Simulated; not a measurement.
# The 1T-PdTe2 bilayer (AA) under a gate

How does the 1T-PdTe2 bilayer (AA) take up charge from its gate?

Calculated with an electronic-structure code; plane-wave DFT, PBE-D3(BJ), built-in PAW.

## (1) The structure

The cell holds 6 atoms: 4 Te and 2 Pd. Cell: a = 4.030 Å, b = 4.030 Å, c = 47.782 Å, α = 90.0°, β = 90.0°, γ = 120.0°. Regions: layer 1: 1T-PdTe2, 3 atoms (2 Te and 1 Pd); layer 2: 1T-PdTe2, 3 atoms (2 Te and 1 Pd). Vacuum lies along c.

## (2) Relaxing the slab

The starting cell is a guess, so the in-plane lattice and the atoms are relaxed first, with the slab cut off from its images along the normal.

File input.yaml:

```yaml
crystal:
  lattice:
    - [4.03, 0.0, 0.0]
    - [-2.015, 3.4900823773, 0.0]
    - [0.0, 0.0, 47.7819959333]
  atoms:
    - { symbol: Te, position: [0.6666666667, 0.3333333333, 0.4122891816] }
    - { symbol: Pd, position: [0.0, 0.0, 0.4388786733] }
    - { symbol: Te, position: [0.3333333333, 0.6666666667, 0.465468165] }
    - { symbol: Te, position: [0.6666666667, 0.3333333333, 0.534531835] }
    - { symbol: Pd, position: [0.0, 0.0, 0.5611213267] }
    - { symbol: Te, position: [0.3333333333, 0.6666666667, 0.5877108184] }
  periodic: [true, true, false]
kpoints:
  mp_grid: { grid: [12, 12, 1] }
hamiltonian:
  xc: pbe
  dispersion: d3bj
scf:
  occupations: { method: fermi_dirac, width: 0.05 }
  convergence: { dr2_threshold: 1.0e-09 }
relax:
  f_tol: 0.004
  max_steps: 90
  cell: {}
output:
  write_potential: true
  write_density: true
  volumetric_format: npy
```

Run with:

```sh
> dft run input.yaml --threads 4 --pin off --max-ram 16384MiB --backend cpu --events-out ev --progress --plain --runs-dir out
```

Numbers of over 12 decimals in the logs are rounded to 6 here.

Log:

```text
Warning: relax.cell: scf.convergence.dr2_threshold = 1e-9 eV is looser than the 1.77568497074e-10 eV advised for a relaxation that steers and ends on the stress (1e-10 eV for each atom of the cell: 6, times the square of relax.cell.stress_2d_tol = 0.05 N/m over 18.4 Å (the atoms' height at the walk's start and 5 Å past either face), 2.720e-2 GPa, over a crystal's default 0.05). What an SCF threshold leaves in a stress goes as its square root, and in the free energy as the threshold itself, and one threshold admits the most on a small cell: [figures from the program's tests cut] Set scf.convergence.dr2_threshold to 1.77568497074e-10 eV or tighter. [rest of the remark cut]
Engine: dft, aarch64-unknown-linux-gnu
Pseudopotentials: kind: paw
Pseudopotential: Te, paw, valence charge 16, recommended cutoff 420 eV (normal), Te.paw
Pseudopotential: Pd, paw, valence charge 18, recommended cutoff 420 eV (normal), Pd.paw
Functional definition: PBE
  parameter kappa = 0.804
  parameter beta = 0.066725
  exchange = pbe_x(kappa = kappa, mu = beta*pi^2/3)
  correlation = pbe_c(beta = beta)
Crystal: 6 atoms, lattice volume = 672.055 Å³
Basis set: ecut = 420 eV, 13215 PW (Γ), exchange–correlation on 54×54×640 points (8 copies of the dense FFT grid, shifted against one another)
Bands: 60, of which v1, the nominal top of the filled ones, is band 50 counted from 1 (49 counted from 0)
Symmetry: 12 space group operations
Space group: P-3m1 (ITA 164), of the structure as read, at distance tolerance 8.8e-5 Å
k-points: 19 of 144
Non-local potential: Te, projectors of the file, l = 0: 2, l = 1: 2, l = 2: 2, l = 3: 2
Non-local potential: Pd, projectors of the file, l = 0: 2, l = 1: 2, l = 2: 2, l = 3: 1
PAW form: soft (Blöchl's): semilocal exchange-correlation on the pseudo side does not see the compensation charge
PAW one-centre angular grid: Te, 590 points (default); XC on 64 Gauss nodes
PAW one-centre angular grid: Pd, 590 points (default); XC on 64 Gauss nodes
Initial density: superposition of atomic densities (neutral atoms: chi_scale 0, normalization atom), corrected by the library's trained network
Initial wavefunctions: pseudopotential atomic-orbital guess
Functional: x = pbe(κ = 0.804, μ = 0.219515), c = pbe(β = 0.066725)
SCF iter   1: F=—  HF=-41869.247438 eV  |F-HF|=—  |Δ(HF+E_count)|=         —  Δρ=1.29e-3  dr2=1.66e-2  ethr=1.77e-3  ⟨swp⟩=18.6  Hψ=7918  notcnv=0  defer=15
preconditioner: auto → LDOS  [metal: Δε(μ)=0.083 eV  Ē_g=8.470 eV  σ=0.050 eV  W_gap=0.35  n_scr=108 (ndim 8)  ℏωp=9.5 eV  f_vac=0.744  D(μ)=2.32/eV (n_scr^D=12)  β→1.0]
SCF iter   2: F=—  HF=-41869.242368 eV  |F-HF|=—  |Δ(HF+E_count)|=   5.07e-3  Δρ=1.06e-3  dr2=1.11e-2  ethr=1.66e-5  ⟨swp⟩=4.1  Hψ=3101  notcnv=0  defer=39
SCF iter   3: F=—  HF=-41869.241476 eV  |F-HF|=—  |Δ(HF+E_count)|=   8.92e-4  Δρ=1.19e-4  dr2=9.17e-5  ethr=1.11e-5  ⟨swp⟩=3.8  Hψ=2475  notcnv=0  defer=39
SCF iter   4: F=—  HF=-41869.241565 eV  |F-HF|=—  |Δ(HF+E_count)|=   8.93e-5  Δρ=3.38e-5  dr2=1.19e-5  ethr=9.17e-8  ⟨swp⟩=3.3  Hψ=2591  notcnv=0  defer=39
SCF iter   5: F=—  HF=-41869.241552 eV  |F-HF|=—  |Δ(HF+E_count)|=   1.40e-5  Δρ=1.15e-5  dr2=1.32e-6  ethr=1.19e-8  ⟨swp⟩=3.2  Hψ=2471  notcnv=0  defer=39
SCF iter   6: F=—  HF=-41869.241648 eV  |F-HF|=—  |Δ(HF+E_count)|=   9.62e-5  Δρ=2.85e-6  dr2=9.61e-8  ethr=1.32e-9  ⟨swp⟩=2.8  Hψ=2244  notcnv=0  defer=39
SCF iter   7: F=—  HF=-41869.241648 eV  |F-HF|=—  |Δ(HF+E_count)|=   3.73e-7  Δρ=8.49e-7  dr2=1.02e-8  ethr=9.61e-11  ⟨swp⟩=3.0  Hψ=1989  notcnv=0  defer=39
SCF iter   8: F=—  HF=-41869.241648 eV  |F-HF|=—  |Δ(HF+E_count)|=   3.41e-8  Δρ=3.15e-7  dr2=1.09e-9  ethr=1.02e-11  ⟨swp⟩=3.7  Hψ=2540  notcnv=0  defer=39
SCF iter   9: F=-41869.241648 eV  HF=-41869.241648 eV  |F-HF|=2.20e-9  |Δ(HF+E_count)|=  1.02e-10  Δρ=8.80e-8  dr2=8.53e-11  ethr=1.00e-12  ⟨swp⟩=11.2  Hψ=7720  notcnv=0
SCF 1 converged in 9 iterations: F = -41869.241648 eV  dr2 = 8.53e-11
  greatest PAW one-centre occupation: 0.999 electrons in one spin orbital (limit 2), on the Pd atom at site 4 (counted from 0), in its partial waves of l = 0
relax step   1: F+E_penalty+E_count = -41869.24164813 eV  Δ(F+E_penalty+E_count) = +0.000e0 eV  max|allowed force component| = 1.140e0 eV/Å  Δτ_max = 0.0000 Å  P = +3.142 N/m  Ω = 672.055 Å³  fix = [c, alpha, beta]  reactions: c +0.000 N/m  (9 SCF iters, accepted)
Crystal: 6 atoms, lattice volume = 672.916 Å³
Initial density: handed on by an earlier stage of this run
Initial wavefunctions: those handed on with the density
iter 1 solved again at ethr=9.40e-5 eV; its pass at ethr=3.10e-3 eV (dr2=9.40e-2 eV) is discarded
SCF iter   1: F=—  HF=-41869.491103 eV  |F-HF|=—  |Δ(HF+E_count)|=         —  Δρ=4.81e-3  dr2=9.61e-2  ethr=9.40e-5  ⟨swp⟩=4.4  Hψ=6810  notcnv=0
preconditioner: auto → LDOS  [metal: Δε(μ)=0.058 eV  Ē_g=8.129 eV  σ=0.050 eV  W_gap=0.27  n_scr=108 (ndim 8)  ℏωp=9.5 eV  f_vac=0.738  D(μ)=3.29/eV (n_scr^D=14)  β→1.0]
SCF iter   2: F=—  HF=-41869.494914 eV  |F-HF|=—  |Δ(HF+E_count)|=   3.81e-3  Δρ=2.33e-3  dr2=7.65e-2  ethr=9.40e-5  ⟨swp⟩=4.1  Hψ=2970  notcnv=0
SCF iter   3: F=—  HF=-41869.480342 eV  |F-HF|=—  |Δ(HF+E_count)|=   1.46e-2  Δρ=5.35e-4  dr2=3.53e-3  ethr=7.65e-5  ⟨swp⟩=4.4  Hψ=2798  notcnv=0
SCF iter   4: F=—  HF=-41869.479903 eV  |F-HF|=—  |Δ(HF+E_count)|=   4.39e-4  Δρ=1.22e-4  dr2=9.01e-5  ethr=3.53e-6  ⟨swp⟩=3.7  Hψ=2591  notcnv=0  defer=2
SCF iter   5: F=—  HF=-41869.480000 eV  |F-HF|=—  |Δ(HF+E_count)|=   9.70e-5  Δρ=3.93e-5  dr2=1.49e-5  ethr=9.01e-8  ⟨swp⟩=3.1  Hψ=2526  notcnv=0  defer=4
SCF iter   6: F=—  HF=-41869.480007 eV  |F-HF|=—  |Δ(HF+E_count)|=   7.17e-6  Δρ=1.41e-5  dr2=2.01e-6  ethr=1.49e-8  ⟨swp⟩=3.0  Hψ=2358  notcnv=0  defer=4
SCF iter   7: F=—  HF=-41869.480088 eV  |F-HF|=—  |Δ(HF+E_count)|=   8.02e-5  Δρ=4.58e-6  dr2=1.88e-7  ethr=2.01e-9  ⟨swp⟩=3.8  Hψ=2588  notcnv=0  defer=5
SCF iter   8: F=—  HF=-41869.480088 eV  |F-HF|=—  |Δ(HF+E_count)|=   1.59e-7  Δρ=1.25e-6  dr2=1.20e-8  ethr=1.88e-10  ⟨swp⟩=3.5  Hψ=2403  notcnv=0  defer=6
SCF iter   9: F=-41869.480088 eV  HF=-41869.480088 eV  |F-HF|=3.00e-8  |Δ(HF+E_count)|=   3.85e-7  Δρ=3.49e-7  dr2=8.20e-10  ethr=1.00e-12  ⟨swp⟩=9.3  Hψ=8915  notcnv=0
SCF 2 converged in 9 iterations: F = -41869.480088 eV  dr2 = 8.20e-10
relax step   2: F+E_penalty+E_count = -41869.48008794 eV  Δ(F+E_penalty+E_count) = -2.384e-1 eV  max|allowed force component| = 4.911e-1 eV/Å  Δτ_max = 0.1948 Å  P = -4.351 N/m  Ω = 672.916 Å³  energy of the carried Pulay correction = -4.724e-5 eV  fix = [c, alpha, beta]  reactions: c -0.000 N/m  (9 SCF iters, accepted)
[...]
relax step   6: F+E_penalty+E_count = -41869.73067491 eV  Δ(F+E_penalty+E_count) = -6.672e-3 eV  max|allowed force component| = 2.512e-2 eV/Å  Δτ_max = 0.0520 Å  P = +0.200 N/m  Ω = 658.338 Å³  energy of the carried Pulay correction = +7.612e-4 eV  fix = [c, alpha, beta]  reactions: c +0.000 N/m  (9 SCF iters, accepted)
[...]
relax step   7: F+E_penalty+E_count = -41869.73127898 eV  Δ(F+E_penalty+E_count) = -6.041e-4 eV  max|allowed force component| = 1.407e-2 eV/Å  Δτ_max = 0.0112 Å  P = +0.110 N/m  Ω = 660.461 Å³  energy of the carried Pulay correction = +6.424e-4 eV  fix = [c, alpha, beta]  reactions: c +0.000 N/m  (7 SCF iters, accepted)
[...]
relax step   8: F+E_penalty+E_count = -41869.73142162 eV  Δ(F+E_penalty+E_count) = -1.426e-4 eV  max|allowed force component| = 3.550e-3 eV/Å  Δτ_max = 0.0126 Å  P = +0.005 N/m  Ω = 662.778 Å³  energy of the carried Pulay correction = +5.132e-4 eV  fix = [c, alpha, beta]  reactions: c +0.000 N/m  (7 SCF iters, accepted)
Initial wavefunctions: pseudopotential atomic-orbital guess (no wavefunctions were taken with the density)
iter 1 solved again at ethr=2.43e-6 eV; its pass at ethr=3.10e-3 eV (dr2=2.43e-3 eV) is discarded
SCF iter   1: F=—  HF=-41869.730830 eV  |F-HF|=—  |Δ(HF+E_count)|=         —  Δρ=1.15e-5  dr2=2.33e-7  ethr=2.43e-6  ⟨swp⟩=5.0  Hψ=11298  notcnv=0
eigensolver tolerance schedule: the retry pair's looser diagonalisation over-reported the residual by 10406.24 of it (diagonalisation noise at an unbounded share of the residual, at the tolerance the schedule requests for it); recorded, not acted on — ethr = c·dr2/N_el stays at c = 1.0e-1
preconditioner: auto → LDOS  [metal: Δε(μ)=0.019 eV  Ē_g=8.420 eV  σ=0.050 eV  W_gap=0.10  n_scr=108 (ndim 8)  ℏωp=9.6 eV  f_vac=0.753  D(μ)=3.28/eV (n_scr^D=14)  β→1.0]
SCF iter   2: F=—  HF=-41869.730894 eV  |F-HF|=—  |Δ(HF+E_count)|=   6.41e-5  Δρ=8.41e-6  dr2=3.33e-7  ethr=2.33e-10  ⟨swp⟩=5.8  Hψ=4040  notcnv=0
SCF iter   3: F=—  HF=-41869.730894 eV  |F-HF|=—  |Δ(HF+E_count)|=   4.14e-8  Δρ=2.00e-6  dr2=2.83e-8  ethr=2.33e-10  ⟨swp⟩=2.5  Hψ=2149  notcnv=0
SCF iter   4: F=—  HF=-41869.730894 eV  |F-HF|=—  |Δ(HF+E_count)|=   8.52e-8  Δρ=3.68e-7  dr2=1.89e-9  ethr=2.83e-11  ⟨swp⟩=3.7  Hψ=2517  notcnv=0
iter 5 met the thresholds in force, and the SCF goes on: an eigenvalue changes by 3.45 meV, over its tolerance of 1.10 meV (output.eigenvalues, Limitations)
SCF iter   5: F=-41869.730894 eV  HF=-41869.730894 eV  |F-HF|=2.20e-9  |Δ(HF+E_count)|=   1.07e-9  Δρ=2.59e-7  dr2=6.03e-10  ethr=1.00e-12  ⟨swp⟩=21.2  Hψ=9636  notcnv=0
iter 6 met the thresholds in force, and the SCF goes on: an eigenvalue changes by 1.78 meV, over its tolerance of 1.01 meV (output.eigenvalues, Limitations)
SCF iter   6: F=-41869.730894 eV  HF=-41869.730894 eV  |F-HF|=6.33e-10  |Δ(HF+E_count)|=   1.84e-9  Δρ=7.64e-8  dr2=3.54e-11  ethr=1.00e-12  ⟨swp⟩=8.4  Hψ=7266  notcnv=0
Mixer restart at iter 6: flushing history
SCF iter   7: F=-41869.730894 eV  HF=-41869.730894 eV  |F-HF|=9.09e-10  |Δ(HF+E_count)|=   1.22e-9  Δρ=2.48e-7  dr2=1.09e-9  ethr=1.00e-12  ⟨swp⟩=2.0  Hψ=1404  notcnv=0  κ⁻¹=1.0e0(r=1)
SCF iter   8: F=-41869.730894 eV  HF=-41869.730894 eV  |F-HF|=1.67e-10  |Δ(HF+E_count)|=  2.18e-11  Δρ=7.78e-8  dr2=2.73e-10  ethr=1.00e-12  ⟨swp⟩=9.4  Hψ=7009  notcnv=0
SCF 9 converged in 8 iterations: F = -41869.730894 eV  dr2 = 2.73e-10
relax step   9: F+E_penalty+E_count = -41869.73089447 eV  Δ(F+E_penalty+E_count) = +5.271e-4 eV  max|allowed force component| = 3.530e-3 eV/Å  Δτ_max = 0.0000 Å  P = +0.007 N/m  Ω = 662.778 Å³  fix = [c, alpha, beta]  reactions: c +0.000 N/m  stress off target by 7.03e-3 N/m on what of the cell is left free  SCF on the basis re-selected at this cell (its energy is not comparable with the rows above)  (8 SCF iters)
basis re-selected at this cell: Δ(F+E_penalty+E_count) = +5.271e-4 eV, ΔP = +0.002 N/m vs the last step (what re-selecting the basis moved, of the pressure what is left beyond the Pulay correction that the steps carried, after the strain that the cell walked since its last selection, with what the two solves' SCF thresholds leave and, on support functions, any second-order correction that the steps lacked; it is no m [...]
WARN: The output density's exchange-correlation potential varies sharply where the density is thin. Do not read a vacuum level from v_tot or v_xc, or from such a field of the output density. On a cell that repeats whose density bears no net charge and no dipole along the vacuum's axis use v_es (v_loc + v_h of the components); under efield.dipole_correction with no amplitude use v_es + v_field, which holds any externa [...]
SCF converged after 8 iterations
an eigenvalue changed by more than its tolerance at an iteration that met the thresholds in force, so the SCF went on 2 times, its first undamped step at iteration 6: the last check found none over its tolerance
Free energy (F): -41869.730894 eV
Harris-Foulkes:  -41869.730894 eV  (|F-HF|=1.67e-10)
Internal energy: -41869.704563 eV  (E = F + TS)
E sigma→0 (E₀):  -41869.717729 eV
Entropy (-TS):   -0.026332 eV (-4.389 meV/atom)
Fermi energy:    -4.654376 eV
--- Per-component energies (eV) ---
  E_band       = -3117.234666
  E_kinetic    = 1750.726186
  E_local      = -575643.410465  (includes V_loc(G=0)·N_el)
  E_nonlocal   = -808.588426
  E_hartree    = 287302.032423
  E_xc         = -835.621947
  E_vxc        = -841.368370  (∫ρ·V_xc dr)
  E_paw        = -26149.767133  (= ΣΔE_a)
  E_vpaw       = -2178.651565  (= ΣTr[D̂ρ^β])
  E_aug_tail   = -0.000353  (compensation charges beyond the density's cutoff)
  E_ewald      = 272517.504552
  E_disp       = -2.579398  (pairwise vdW)
  E_smearing   = -0.026332  (= −TS)
  E_closure    = -0.000000  (closes the sum)
  Σ components = -41869.730894   (vs F -41869.730894, Δ=0.00e0)
--- Forces (eV/Å), atoms counted from 1 ---
  atom   1  Te    -0.00000000    -0.00000000     0.00062592
  atom   2  Pd     0.00000000    -0.00000000    -0.00353015
  atom   3  Te    -0.00000000    -0.00000000     0.00322518
  atom   4  Te     0.00000000     0.00000000    -0.00322518
  atom   5  Pd    -0.00000000     0.00000000     0.00353015
  atom   6  Te    -0.00000000     0.00000000    -0.00062592
  max |Σ_I F_I| component: 1.30e-18 eV/Å
--- 2D stress c σ (N/m, compression-positive) ---
        0.007031       0.000000       0.000000
        0.000000       0.007031       0.000000
        0.000000       0.000000       0.000000
  P = ½ c Tr σ = 0.0070 N/m
--- Band table (eV; the first three rows and the last of 19) ---
  k-point 0: bands = [... 46 lower, -5.2033, -4.6270, -4.6270, -3.7997, -3.3817, -3.3817, -2.8135, -2.8135, ... 6 higher]
  k-point 1: bands = [... 46 lower, -5.3166, -4.9717, -4.6958, -3.9664, -3.4744, -3.3859, -3.2161, -2.8338, ... 6 higher]
  k-point 2: bands = [... 46 lower, -5.6280, -5.2239, -4.9453, -4.8781, -4.0105, -3.6417, -3.0786, -2.8565, ... 6 higher]
  k-point 18: bands = [... 46 lower, -7.0705, -6.6590, -6.4239, -6.4239, -4.6505, -4.6505, -3.0441, -3.0441, ... 6 higher]
  the weakly bound empty levels are not read free of the cell's end (no_gap_told)
--- Relaxed structure (8 steps of the walk, 7 accepted, 1 SCFs on fresh bases) ---
  F+E_penalty+E_count = -41869.73089447 eV   max|allowed force component| = 3.530e-3 eV/Å   (the final SCF, on the basis selected at the relaxed cell)
  cell:  # Å, volume = 662.7775 Å³
    - [4.002086, 0, 0]
    - [-2.001043, 3.465908, 0]
    - [0, 0, 47.7819959333]
  atoms:
    - { symbol: Te, position: [0.666667, 0.333333, 0.417017] }
    - { symbol: Pd, position: [6.753813475128836e-18, 0, 0.446575] }
    - { symbol: Te, position: [0.333333, 0.666667, 0.475188] }
    - { symbol: Te, position: [0.666667, 0.333333, 0.524812] }
    - { symbol: Pd, position: [-6.753813475128836e-18, 0, 0.553425] }
    - { symbol: Te, position: [0.333333, 0.666667, 0.582983] }
```

Elapsed: 3.3 min, on 4 threads of Arm Neoverse N1, shared host; peak memory 1.5 GiB.

The steps of the relaxation:

```csv
step,energy less that of the first step (eV),largest force component (eV/Å),volume (Å³)
1,0.0000,1.1398,672.06
2,-0.2384,0.4911,672.92
3,-0.4462,0.1710,658.45
4,-0.4450,0.4858,652.99
5,-0.4824,0.0740,656.89
6,-0.4890,0.0251,658.34
7,-0.4896,0.0141,660.46
8,-0.4898,0.0036,662.78
9*,-0.4892,0.0035,662.78
```

Relaxation steps marked * repeat the geometry before them on a plane-wave basis chosen anew for their cell, so energy and pressure can jump there. Relaxation step 4 was tried and not accepted.

Forces are held to the 12 operations that the run works with; a distortion that breaks them can't arise in this run.

```csv
cell as run,before,after,change
a (Å),4.030,4.002,-0.7 %
b (Å),4.030,4.002,-0.7 %
```

The atoms that moved most (Å, along periodic axes as changes of fractional coordinates times the final cell, across vacuum about the mean position):

```csv
atom,dx,dy,dz,length
Te4,0.000,0.000,-0.464,0.464
Te3,0.000,0.000,0.464,0.464
Pd5,0.000,0.000,-0.368,0.368
Pd2,0.000,0.000,0.368,0.368
Te6,0.000,0.000,-0.226,0.226
Te1,0.000,0.000,0.226,0.226
```

Final coordinates:

```xyz
6
Lattice="4.0021 0.0000 0.0000 -2.0010 3.4659 0.0000 0.0000 0.0000 47.7820" Properties=species:S:1:pos:R:3
Te    2.0010    1.1553   19.9259
Pd    0.0000    0.0000   21.3382
Te    0.0000    2.3106   22.7054
Te    2.0010    1.1553   25.0766
Pd    0.0000    0.0000   26.4438
Te    0.0000    2.3106   27.8561
```

This step gave:

```
energy at zero smearing : -41869.7177 eV
```

The lattice constant a goes from 4.030 to 4.002 Å.

(Continued in part 2 of 3.)

[Logs are printed without paths, hosts, clocks, repeated set-up lines and the standing remarks that a program may print on its own settings, such as how far it seeks lower states.]

[Hosts, paths, dates, database ids (printed as entryN), source tags and the programs' standing remarks are cut or masked in the printed files.]

[Maps of the electrostatic potential energy from the program leave out the sawtooth potential of an applied field or a dipole correction, so their vacuum need not be flat; planar profiles and work functions include it.]
